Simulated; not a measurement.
# Scatterers in a Pb-Sn chain started as a zigzag, part 2 of 3

Which defect blocks the current most, and in which spin?

DFT PBE, plane waves, PAW; relaxation of a chain's period (the session's first sound run).

So far. Step 2 (Relaxing the period): The cell's length comes to 4.759 Å with no moment.

## 3. The perfect wire

This step: DFT PBE, plane waves, PAW; channels and complex bands of a perfect chain.

At the relaxed period the Bloch states of the perfect chain are found at each energy: those that move forward count the open channels, and those that decay describe how a disturbance dies away inside the wire itself. An energy step of 0.035 eV is under the 0.039 eV that the program asks for its thermal average at 300 K.

Contents of input.yaml:

```yaml
crystal:
  lattice:
    - [9.0, 0.0, 0.0]
    - [0.0, 7.5, 0.0]
    - [0.0, 0.0, 4.7586621269]
  atoms:
    - { symbol: Pb, position: [0.414691956, 0.5, 0.0] }
    - { symbol: Sn, position: [0.585308044, 0.5, 0.5] }
kpoints:
  mp_grid: { grid: [1, 1, 17] }
scf:
  occupations: { method: fermi_dirac, width: 0.05 }
hamiltonian:
  xc: pbe
output:
  transmission:
    e_range: [-2, 2]
    de: 0.035
    kmesh: [1, 1]
    reduced_basis: true
    leads: [[0, 0]]
```

Launch:

```bash
$ dft run input.yaml --threads 4 --pin off --max-ram 8192MiB --backend cpu --events-out ev --progress --plain --runs-dir out
```

Numbers of over 12 decimals in the logs are rounded to 6 here.

Output:

```text
[...]
Crystal: 2 atoms, lattice volume = 321.210 Å³
Basis set: ecut = 420 eV, 6253 PW (Γ)
Bands: 18, of which v1, the nominal top of the filled ones, is band 14 counted from 1 (13 counted from 0)
Symmetry: 4 space group operations
[...]
k-points: 9 of 17
[...]
SCF iter   1: F=—  HF=-17928.471317 eV  |F-HF|=—  |Δ(HF+E_count)|=         —  Δρ=1.31e-3  dr2=1.70e-2  ethr=1.77e-3  ⟨swp⟩=7.3  Hψ=1018  notcnv=0
[...]
SCF iter   7: F=-17928.469196 eV  HF=-17928.469196 eV  |F-HF|=4.73e-10  |Δ(HF+E_count)|=   8.32e-9  Δρ=1.93e-6  dr2=2.46e-8  ethr=3.57e-10  ⟨swp⟩=5.4  Hψ=556  notcnv=0
SCF 1 converged in 7 iterations: F = -17928.469196 eV  dr2 = 2.46e-8
[...]
transmission: 6 of 36 steps passed
transmission: 12 of 36 steps passed
[...]
transmission: 36 of 36 steps passed
SCF converged after 7 iterations
Free energy (F): -17928.469196 eV
[...]
Internal energy: -17928.451703 eV  (E = F + TS)
E sigma→0 (E₀):  -17928.460450 eV
Entropy (-TS):   -0.017493 eV (-8.747 meV/atom)
Fermi energy:    -1.419345 eV
[...]
--- Band table (eV; the first three rows and the last of 9) ---
  k-point 0: bands = [... 10 lower, -10.6213, -6.1714, -2.2420, -2.2281, -0.4938, -0.0794, 1.1650, 1.7874]
  k-point 1: bands = [... 10 lower, -10.5997, -6.2170, -2.3603, -2.2050, -0.5073, 0.1434, 1.1417, 1.7779]
  k-point 2: bands = [... 10 lower, -10.5351, -6.3543, -2.5937, -2.1356, -0.5575, 0.6872, 1.0675, 1.7418]
  k-point 8: bands = [... 10 lower, -9.5814, -8.0667, -2.3498, -2.0581, -0.8489, -0.5065, 2.2017, 2.5459]
--- Transmission ---
  basis      : 595 plane waves across, 6 finite elements along
  points     : 1, standing for a mesh of 1 x 1
  filling    : by the input's occupations and mesh, since the crystals that have channels conduct as metals do. If one of these is a semiconductor, that mesh has misplaced its level
  energies   : 115 from -2.000000 to 1.990000 eV about the Fermi level, 0.035000 eV apart; the leads are filled to 0.000000 eV, and channels, transmission and decay are at -0.005000 eV
  crystal 0  : Pb1Sn1, at the sites [0, 0], period 4.7587 Å: whole cells are its period
    offset         : up to 0.0000 Å between an atom of the period and one for which it stands
    filled         : 0.4 meV over the level at which it is neutral
    channels       : 2.000000e0 a spin
    conductance    : 2.2957e14 S/m² at 300 K; may be off by some 0.0 % by where its bands' edges are placed, 0.0 % from the distance to neutral
```

The job ended after 14 s (4 threads of Intel Xeon 6975P-C (Granite Rapids), shared host; peak memory 0.77 GiB; 49 s of CPU time).

Numbers from this step:

```yaml
energy_at_zero_smearing: -17928.4604 eV
channels_at_the_energy_nearest_the_fermi_level_one_spin: 2
conductance_of_the_lead_as_this_run_defines_it: 2.000 G₀
band_gap: 0 eV
```

Table of open channels of the lead, one spin by energy, zero at the Fermi level:

```tsv
energy (eV)	open channels of the lead, one spin
-1.510	0
-1.405	2
-1.300	2
-1.195	2
-1.090	2
-0.985	2
-0.915	2
-0.810	0
-0.705	2
-0.600	2
-0.495	2
-0.390	2
-0.285	2
-0.215	2
-0.110	2
-0.005	2
0.100	2
0.205	2
0.310	2
0.415	2
0.485	2
0.590	2
0.695	1
0.800	2
0.905	2
1.010	1
1.115	1
1.185	1
1.290	1
1.395	2
1.500	2
1.605	2
1.710	2
1.815	2
1.885	2
```

The slowest values at each energy, most degenerate partners merged, listed up to 1.5 1/Å. Table of Im kz of the slowest decaying states by energy, zero at the Fermi level:

```tsv
energy (eV)	decay 1 (Å⁻¹)	decay 2 (Å⁻¹)	decay 3 (Å⁻¹)	decay 4 (Å⁻¹)
-2.000	0.236	0.545	0.956	1.21
-1.790	0.186	0.496	0.931	1.19
-1.615	0.127	0.451	0.909	1.17
-1.405	0.389	0.881	1.15	1.22
-1.195	0.314	0.853	1.12	1.19
-0.985	0.213	0.823	1.10	1.17
-0.810	0.00421	0.0174	0.0238	0.796
-0.600	0.0894	0.763	1.05	1.12
-0.390	0.113	0.727	1.03	1.10
-0.215	0.123	0.696	1.00	1.08
-0.005	0.128	0.655	0.976	1.05
0.205	0.129	0.610	0.947	1.02
0.415	0.124	0.559	0.917	0.991
0.590	0.118	0.510	0.891	0.966
0.800	0.104	0.433	0.859	0.935
1.010	0.0871	0.252	0.826	0.903
1.185	0.0610	0.283	0.797	0.875
1.395	0.294	0.761	0.839	0.967
1.605	0.294	0.723	0.802	0.941
1.815	0.287	0.683	0.762	0.914
```

By hand: the program gives 2.2957 × 10^14 S/m² over the cell's cross-section of 67.50 Å² = 6.750 × 10^-19 m², so one cell conducts 1.550 × 10^-4 S. Divided by G0 = 2e²/h = 7.748 × 10^-5 S this is 2.00 G0, a resistance of 6.45 kΩ.

At the computed energy nearest the Fermi level there are 2 channels a spin, and the thermal average gives 2.00 G₀.

## 4. Relaxing the junction

This step: DFT PBE, plane waves, PAW; relaxation of a junction in a chain, ends held.

System of this step: Pb-Sn chain started as a zigzag, one Pb replaced by Sb. The cell holds 14 atoms: 6 Pb, 7 Sn and 1 Sb. Cell: a = 9.000 Å, b = 7.500 Å, c = 33.311 Å, α = 90.0°, β = 90.0°, γ = 90.0°. Regions: held atoms, 12 atoms (6 Pb and 6 Sn); free atoms, 2 atoms (1 Sb and 1 Sn). Vacuum lies along a and b. The structure's axis is c.

2 atoms at the defect are free to relax, while 12 stay where the perfect chain has them, so that the ends still repeat as a lead.

Contents of input.yaml:

```yaml
crystal:
  lattice:
    - [9.0, 0.0, 0.0]
    - [0.0, 7.5, 0.0]
    - [0.0, 0.0, 33.3106348881]
  atoms:
    - { symbol: Pb, position: [0.414691956, 0.5, 0.0] }
    - { symbol: Sn, position: [0.585308044, 0.5, 0.071428571] }
    - { symbol: Pb, position: [0.414691956, 0.5, 0.142857143] }
    - { symbol: Sn, position: [0.585308044, 0.5, 0.214285714] }
    - { symbol: Pb, position: [0.414691956, 0.5, 0.285714286] }
    - { symbol: Sn, position: [0.585308044, 0.5, 0.357142857] }
    - { symbol: Sb, position: [0.414691956, 0.5, 0.428571429] }
    - { symbol: Sn, position: [0.585308044, 0.5, 0.5] }
    - { symbol: Pb, position: [0.414691956, 0.5, 0.571428571] }
    - { symbol: Sn, position: [0.585308044, 0.5, 0.642857143] }
    - { symbol: Pb, position: [0.414691956, 0.5, 0.714285714] }
    - { symbol: Sn, position: [0.585308044, 0.5, 0.785714286] }
    - { symbol: Pb, position: [0.414691956, 0.5, 0.857142857] }
    - { symbol: Sn, position: [0.585308044, 0.5, 0.928571429] }
kpoints:
  mp_grid: { grid: [1, 1, 2] }
scf:
  occupations: { method: fermi_dirac, width: 0.05 }
hamiltonian:
  xc: pbe
relax:
  constraints: [{ sites: [0, 1, 2, 3, 4, 5, 8, 9, 10, 11, 12, 13] }]
  f_tol: 0.03
  max_steps: 40
```

Output:

```text
Warning: crystal.symmetry: narrowed to the stabiliser of the relax constraints — unitary ops 4 → 2; lowered at sites 5, 7 (the operations that carried what is held of a site onto what its image site leaves free; the constrained walk keeps no symmetry that its constraints do not admit)
[...]
Crystal: 14 atoms, lattice volume = 2248.468 Å³
Basis set: ecut = 420 eV, 43941 PW (Γ), exchange–correlation on 128×108×450 points (8 copies of the dense FFT grid, shifted against one another)
Bands: 119, of which v1, the nominal top of the filled ones, is band 99 counted from 1 (98 counted from 0)
Symmetry: 2 space group operations
k-points: 2
[...]
SCF iter   1: F=—  HF=-120077.755949 eV  |F-HF|=—  |Δ(HF+E_count)|=         —  Δρ=1.58e-3  dr2=4.23e-1  ethr=1.77e-3  ⟨swp⟩=8.0  Hψ=1036  notcnv=0
[...]
SCF iter   6: F=-120077.727274 eV  HF=-120077.727274 eV  |F-HF|=3.23e-7  |Δ(HF+E_count)|=   1.85e-6  Δρ=8.04e-6  dr2=2.46e-6  ethr=1.14e-8  ⟨swp⟩=5.0  Hψ=812  notcnv=0
SCF 1 converged in 6 iterations: F = -120077.727274 eV  dr2 = 2.46e-6
[...]
relax step   1: F+E_penalty+E_count = -120077.72727392 eV  Δ(F+E_penalty+E_count) = +0.000e0 eV  max|allowed force component| = 7.686e-1 eV/Å  Δτ_max = 0.0000 Å  (6 SCF iters, dr2 threshold 2.25e-5 eV, accepted)
[...]
SCF iter   5: F=-120077.782265 eV  HF=-120077.782288 eV  |F-HF|=2.29e-5  |Δ(HF+E_count)|=   3.74e-5  Δρ=2.18e-5  dr2=3.11e-5  ethr=1.87e-8  ⟨swp⟩=4.0  Hψ=937  notcnv=0
SCF 2 converged in 5 iterations: F = -120077.782265 eV  dr2 = 3.11e-5
relax step   2: F+E_penalty+E_count = -120077.78226480 eV  Δ(F+E_penalty+E_count) = -5.499e-2 eV  max|allowed force component| = 2.571e-1 eV/Å  Δτ_max = 0.1945 Å  (5 SCF iters, dr2 threshold 3.69e-5 eV, accepted)
SCF iter   1: F=—  HF=-120077.790759 eV  |F-HF|=—  |Δ(HF+E_count)|=         —  Δρ=2.56e-4  dr2=3.40e-3  ethr=4.27e-5  ⟨swp⟩=3.5  Hψ=526  notcnv=0  defer=12
[...]
SCF iter   5: F=-120077.790359 eV  HF=-120077.790360 eV  |F-HF|=6.63e-7  |Δ(HF+E_count)|=   4.01e-6  Δρ=5.01e-6  dr2=8.39e-7  ethr=2.10e-9  ⟨swp⟩=5.0  Hψ=896  notcnv=0
SCF 3 converged in 5 iterations: F = -120077.790359 eV  dr2 = 8.39e-7
relax step   3: F+E_penalty+E_count = -120077.79035917 eV  Δ(F+E_penalty+E_count) = -8.094e-3 eV  max|allowed force component| = 1.316e-2 eV/Å  Δτ_max = 0.0475 Å  (5 SCF iters, dr2 threshold 4.13e-6 eV, accepted)
[...]
relax step   4: F+E_penalty+E_count = -120077.79035965 eV  Δ(F+E_penalty+E_count) = -4.754e-7 eV  max|allowed force component| = 1.299e-2 eV/Å  Δτ_max = 0.0000 Å  (3 SCF iters, accepted)
[...]
relax step   5: F+E_penalty+E_count = -120077.79078246 eV  Δ(F+E_penalty+E_count) = -4.228e-4 eV  max|allowed force component| = 1.263e-2 eV/Å  Δτ_max = 0.0253 Å  (6 SCF iters, accepted)
SCF iter   1: F=—  HF=-120077.791395 eV  |F-HF|=—  |Δ(HF+E_count)|=         —  Δρ=2.42e-4  dr2=1.69e-3  ethr=9.16e-6  ⟨swp⟩=4.0  Hψ=616  notcnv=0  defer=13
[...]
SCF iter   6: F=-120077.791001 eV  HF=-120077.791001 eV  |F-HF|=3.75e-9  |Δ(HF+E_count)|=   9.92e-8  Δρ=7.72e-7  dr2=2.02e-8  ethr=5.08e-11  ⟨swp⟩=6.0  Hψ=900  notcnv=0
SCF 6 converged in 6 iterations: F = -120077.791001 eV  dr2 = 2.02e-8
relax step   6: F+E_penalty+E_count = -120077.79100067 eV  Δ(F+E_penalty+E_count) = -2.182e-4 eV  max|allowed force component| = 2.191e-3 eV/Å  Δτ_max = 0.0358 Å  (6 SCF iters, accepted)
SCF converged after 6 iterations
Free energy (F): -120077.791001 eV
[...]
Internal energy: -120077.684490 eV  (E = F + TS)
E sigma→0 (E₀):  -120077.737745 eV
Entropy (-TS):   -0.106511 eV (-7.608 meV/atom)
Fermi energy:    -1.472793 eV
[...]
--- Forces (eV/Å), atoms counted from 1 ---
  atom   1  Pb    -0.01710819     0.00000000     0.04821761
  atom   2  Sn     0.01424991     0.00000000    -0.04368325
  atom   3  Pb    -0.06477702     0.00000000    -0.00913216
  atom   4  Sn     0.00000424     0.00000000     0.14381150
  atom   5  Pb    -0.11684343     0.00000000    -0.28216301
  atom   6  Sn     0.13688034     0.00000000     0.43411455
  atom   7  Sb     0.00210559     0.00000000     0.00010291
  atom   8  Sn    -0.00219061     0.00000000     0.00024722
  atom   9  Pb     0.02208615     0.00000000    -0.12926449
  atom  10  Sn     0.04967952     0.00000000    -0.12621181
  atom  11  Pb    -0.07813636     0.00000000    -0.04322100
  atom  12  Sn     0.03545347     0.00000000     0.05677073
  atom  13  Pb    -0.01644950     0.00000000    -0.03578240
  atom  14  Sn     0.03501746     0.00000000    -0.01383623
  max |Σ_I F_I| component: 2.98e-5 eV/Å
--- Relaxed structure (6 steps of the walk, 6 accepted, 0 SCFs on fresh bases) ---
  F+E_penalty+E_count = -120077.79100067 eV   max|allowed force component| = 2.191e-3 eV/Å
  atoms:
    - { symbol: Pb, position: [0.414691956, 0.5, 7.142855156556343e-11] }
    - { symbol: Sn, position: [0.585308, 0.5, 0.071429] }
    - { symbol: Pb, position: [0.414691956, 0.5, 0.142857] }
    - { symbol: Sn, position: [0.585308, 0.5, 0.214286] }
    - { symbol: Pb, position: [0.414691956, 0.5, 0.285714] }
    - { symbol: Sn, position: [0.585308, 0.5, 0.357143] }
    - { symbol: Sb, position: [0.406930, 0.5, 0.424975] }
    - { symbol: Sn, position: [0.572786, 0.5, 0.494148] }
    - { symbol: Pb, position: [0.414691956, 0.5, 0.571429] }
    - { symbol: Sn, position: [0.585308, 0.5, 0.642857] }
    - { symbol: Pb, position: [0.414691956, 0.5, 0.714286] }
    - { symbol: Sn, position: [0.585308, 0.5, 0.785714] }
    - { symbol: Pb, position: [0.414691956, 0.5, 0.857143] }
    - { symbol: Sn, position: [0.585308, 0.5, 0.928571] }
```

Run time: 21 s. Hardware: 4 threads; peak memory 3.2 GiB; 79 s of CPU time.

Step by step:

```tsv
step	energy less that of the first step (eV)	largest force component (eV/Å)
1	0.0000	0.7686
2	-0.0550	0.2571
3	-0.0631	0.0132
4	-0.0631	0.0130
5	-0.0635	0.0126
6	-0.0637	0.0022
```

The atoms that moved most (Å):

```tsv
atom	dx	dy	dz	length
Sn8	-0.113	0.000	-0.195	0.225
Sb7	-0.070	0.000	-0.120	0.139
```

Numbers from this step:

* energy at zero smearing: -120077.7377 eV

The largest force component on a free atom ends at 0.002 eV/Å, under the limit of 0.03. Sb ends nearest to Sn at 2.75 Å and Sn at 2.77 Å.

## 5. Transmission between the leads

This step: DFT PBE, plane waves, PAW; transmission of a junction in a chain.

The cell is now read as a scatterer between two semi-infinite leads, named by two sites one period apart. The scattering states in its self-consistent potential are matched to the leads' states at each energy. One point across is taken, as for a wire in vacuum.

Contents of input.yaml:

```yaml
crystal:
  lattice:
    - [9.0, 0.0, 0.0]
    - [0.0, 7.5, 0.0]
    - [0.0, 0.0, 33.3106348881]
  atoms:
    - { symbol: Pb, position: [0.414691956, 0.5, 1.0e-10] }
    - { symbol: Sn, position: [0.585308044, 0.5, 0.0714285711] }
    - { symbol: Pb, position: [0.414691956, 0.5, 0.1428571431] }
    - { symbol: Sn, position: [0.585308044, 0.5, 0.2142857141] }
    - { symbol: Pb, position: [0.414691956, 0.5, 0.2857142861] }
    - { symbol: Sn, position: [0.585308044, 0.5, 0.3571428571] }
    - { symbol: Sb, position: [0.4069298738, 0.5, 0.4249748354] }
    - { symbol: Sn, position: [0.5727856185, 0.5, 0.4941478429] }
    - { symbol: Pb, position: [0.414691956, 0.5, 0.5714285711] }
    - { symbol: Sn, position: [0.585308044, 0.5, 0.6428571431] }
    - { symbol: Pb, position: [0.414691956, 0.5, 0.7142857141] }
    - { symbol: Sn, position: [0.585308044, 0.5, 0.7857142861] }
    - { symbol: Pb, position: [0.414691956, 0.5, 0.8571428571] }
    - { symbol: Sn, position: [0.585308044, 0.5, 0.9285714286] }
kpoints:
  mp_grid: { grid: [1, 1, 4] }
scf:
  occupations: { method: fermi_dirac, width: 0.05 }
hamiltonian:
  xc: pbe
output:
  transmission:
    e_range: [-2, 2]
    de: 0.035
    kmesh: [1, 1]
    reduced_basis: true
    leads: [[12, 0]]
  dos: { projected: true, e_range: [-4, 3] }
  write_potential: true
  write_density: true
  volumetric_format: npy
```

Output:

```text
[...]
Crystal: 14 atoms, lattice volume = 2248.468 Å³
Basis set: ecut = 420 eV, 43941 PW (Γ)
Bands: 119, of which v1, the nominal top of the filled ones, is band 99 counted from 1 (98 counted from 0)
Symmetry: 2 space group operations
[...]
k-points: 3 of 4 (time reversal used)
[...]
SCF iter   1: F=—  HF=-120077.821567 eV  |F-HF|=—  |Δ(HF+E_count)|=         —  Δρ=1.62e-3  dr2=4.66e-1  ethr=1.77e-3  ⟨swp⟩=8.0  Hψ=1451  notcnv=0
[...]
SCF iter   8: F=-120077.792279 eV  HF=-120077.792279 eV  |F-HF|=6.48e-9  |Δ(HF+E_count)|=   8.33e-8  Δρ=7.89e-7  dr2=2.96e-8  ethr=5.08e-11  ⟨swp⟩=12.3  Hψ=1424  notcnv=0
SCF 1 converged in 8 iterations: F = -120077.792279 eV  dr2 = 2.96e-8
[...]
transmission: 42 of 252 steps passed
transmission: 84 of 252 steps passed
[...]
transmission: 252 of 252 steps passed
WARN: The output density's exchange-correlation potential varies sharply where the density is thin. Do not read a vacuum level from v_tot or v_xc, or from such a field of the output density. On a cell that repeats whose density bears no net charge and no dipole along the vacuum's axis use v_es (v_loc + v_h of the components); under efield.dipole_correction with no amplitude use v_es + v_field, which holds any externa [...]
SCF converged after 8 iterations
Free energy (F): -120077.792279 eV
[...]
Internal energy: -120077.694827 eV  (E = F + TS)
E sigma→0 (E₀):  -120077.743553 eV
Entropy (-TS):   -0.097452 eV (-6.961 meV/atom)
Fermi energy:    -1.446397 eV
[...]
--- Band table (eV) ---
  k-point 0: bands = [... 95 lower, -1.9177, -1.8420, -1.7382, -1.2730, -1.2254, -1.1407, -1.1192, -0.7711, ... 16 higher]
  k-point 1: bands = [... 95 lower, -1.9084, -1.7609, -1.6537, -1.3874, -1.3475, -1.0533, -0.9845, -0.7945, ... 16 higher]
  k-point 2: bands = [... 95 lower, -1.9628, -1.6101, -1.5532, -1.5289, -1.4628, -0.9890, -0.8257, -0.8141, ... 16 higher]
--- Transmission ---
  basis      : 595 plane waves across, 42 finite elements along
  points     : 1, standing for a mesh of 1 x 1
[...]
crystal 0  : Pb1Sn1, at the sites [12, 0], period 4.7587 Å, over 28.55 Å; its Hamiltonian steps by up to 49.3 meV: too much for a lead, lay more layers or, if its atoms are ordered, name the step of that order
[...]
filled         : 11.3 meV over the level at which it is neutral
    channels       : 2.000000e0 a spin
[...]
junction   : crystal 0 to crystal 0, -0.49 to 28.06 Å
    transmission   : 1.654545e0 a spin
    error estimate : 3.723275e-4 a spin from the reduction of the transverse basis, at the most 1.437142e-3 at -0.775000 eV
    conductance    : 1.8924e14 S/m² at 300 K (1.8919e14 on every other energy)
    error estimate : 0.0 % from the energy spacing and 0.0 % from band edges of the leads and from resonances (wavevectors taken as independent; lower de), 0.0 % from the reduction of the transverse basis, 2.3 % from the steps of its leads' Hamiltonians or their offsets (lay more layers), 0.2 % from the distance to neutral
    resistance     : 9.2841e-4 Ω µm² beyond half of each lead's own
```

Wall time 53 s (4 threads); peak memory 3.4 GiB; 2.7 min of CPU time.

Numbers from this step:

| Quantity | Value |
| --- | --- |
| energy at zero smearing | -120077.7436 eV |
| transmission at the energy nearest the Fermi level, one spin | 1.655 |
| step of the lead's Hamiltonian | 49.3 meV |
| conductance of the junction | 1.649 G₀ |

Transmission, one spin against energy, zero at the Fermi level:

```tsv
energy (eV)	transmission, one spin
-2.000	0
-1.895	0
-1.790	0
-1.685	0
-1.615	0
-1.510	0
-1.405	0.399
-1.300	0.692
-1.195	0.840
-1.090	0.901
-1.055	0.907
-0.985	0.896
-0.915	0.841
-0.810	0.0254
-0.705	1.22
-0.600	1.35
-0.495	1.44
-0.390	1.53
-0.285	1.61
-0.215	1.65
-0.110	1.67
-0.005	1.65
0.100	1.60
0.205	1.50
0.310	1.39
0.415	1.27
0.485	1.20
0.590	1.13
0.695	0.102
0.800	0.228
0.905	0.706
1.010	0.811
1.115	0.866
1.185	0.888
1.290	0.904
1.395	1.48
1.500	1.69
1.605	1.73
1.710	1.72
1.815	1.67
1.885	1.62
```

Open channels of the lead, one spin against energy, zero at the Fermi level:

```tsv
energy (eV)	open channels of the lead, one spin
-2.00	0
-1.90	0
-1.79	0
-1.69	0
-1.58	0
-1.48	2
-1.37	2
-1.23	2
-1.12	2
-1.02	2
-0.92	2
-0.81	1
-0.70	2
-0.60	2
-0.49	2
-0.39	2
-0.28	2
-0.18	2
-0.07	2
-0.01	2
0.07	2
0.17	2
0.28	2
0.38	2
0.48	2
0.59	2
0.69	1
0.80	2
0.91	2
1.01	1
1.11	1
1.22	1
1.36	2
1.47	2
1.57	2
1.68	2
1.78	2
1.89	2
1.99	2
```

Projected DOS an atom over height of the atomic layer and energy from the Fermi level. Layers: Pb Sn Pb Sn Pb Sn Sb Sn Pb Sn Pb Sn Pb Sn (hydrogen named only where alone); broadened by a Gaussian of 0.15 eV, since few k-points sample the long cell.

Ten even steps from '0' (0.00 states/eV) to '9' (2.75 states/eV), each cell a mean:
```
21221324222121
32221213232232
35453223454435
33354324443334
33223423322322
23323323323323
23223323332323
33344222442333
45563212465545
55553343355556
45553494345543
44432242234545
11112484211111
00002484200000
00000000000000
00000000000000
00000000000000
00000000000000
00000000000000
00000000000000
00000000000000
00000000000000
```
Columns: height of the atomic layer (Å) from 3.3e-9 to 30.9 (not evenly spaced); rows upwards: energy from the Fermi level (eV) from -3.98 to 1.47.

By hand: the program gives 1.8924 × 10^14 S/m² over the cell's cross-section of 67.50 Å² = 6.750 × 10^-19 m², so one cell conducts 1.277 × 10^-4 S. Divided by G0 = 2e²/h = 7.748 × 10^-5 S this is 1.65 G0, a resistance of 7.83 kΩ.

The conductance is 1.65 G₀, with 2 channels a spin open in the lead. The lead's Hamiltonian steps by 49.3 meV, which the program calls too much for a lead.

(Continued in part 3 of 3.)

[Logs are printed without paths, hosts, clocks, repeated set-up lines and the standing remarks that a program may print on its own settings, such as how far it seeks lower states.]

[Hosts, paths, dates, database ids (printed as entryN), source tags and the programs' standing remarks are cut or masked in the printed files.]
